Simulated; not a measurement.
### Ag(100) / 4.5 Å / 2 layers Au(100) / 5.5 Å / Ag(100): current against voltage

The cell holds 26 atoms: 24 Ag and 2 Au. Its edges and angles: a = 2.889 Å, b = 2.889 Å, c = 70.979 Å, α = 90.0°, β = 90.0°, γ = 90.0°. It derives from Ag and Au. Regions: left lead, 12 atoms (12 Ag); right lead, 12 atoms (12 Ag); film, 2 atoms (2 Au). Vacuum lies along c.

```yaml
method: plane-wave DFT, PBE, PAW files; density and current solved under bias between two reservoirs (Landauer), atoms on ideal sites; PAW set soft_1
program: unnamed code
settings_of_one_run: cutoff 420 eV, 7×7×1 k-mesh, Fermi-Dirac occupations, smearing width 0.1 eV, lead face Ag(100), film Au(100), film layers 2, gap left 4.5 Å, gap right 5.5 Å, PAW set soft 1
cost: 2 runs, 17 min in all on 4 threads of Arm Neoverse V1, shared host (the runs of this entry)
notes: The program’s warnings: xc potential rough in thin density. On every other k-point the current without the probe differs by up to 48 % (at 0.5 V), so the mesh isn’t converged. Spin-orbit coupling is left out, which matters for Au.
conductance_at_0_v_with_the_probe: 1.0e13 S/m²
current_density_at_0p5_v_with_the_probe: 6.38e12 A/m²
voltage_drop_at_0p5_v_with_the_probe: 0.492 V
```

With the voltage probe the junction passes 6.4e12 A/m² at 0.5 V and has a conductance of 1.0e13 S/m² at 0 V. With 0.011 G0 per surface cell the junction is in the tunnelling regime.

[Logs are printed without paths, hosts, clocks, repeated set-up lines and the standing remarks that a program may print on its own settings, such as how far it seeks lower states.]

[Hosts, paths, dates, database ids (printed as entryN), source tags and the programs' standing remarks are cut or masked in the printed files.]
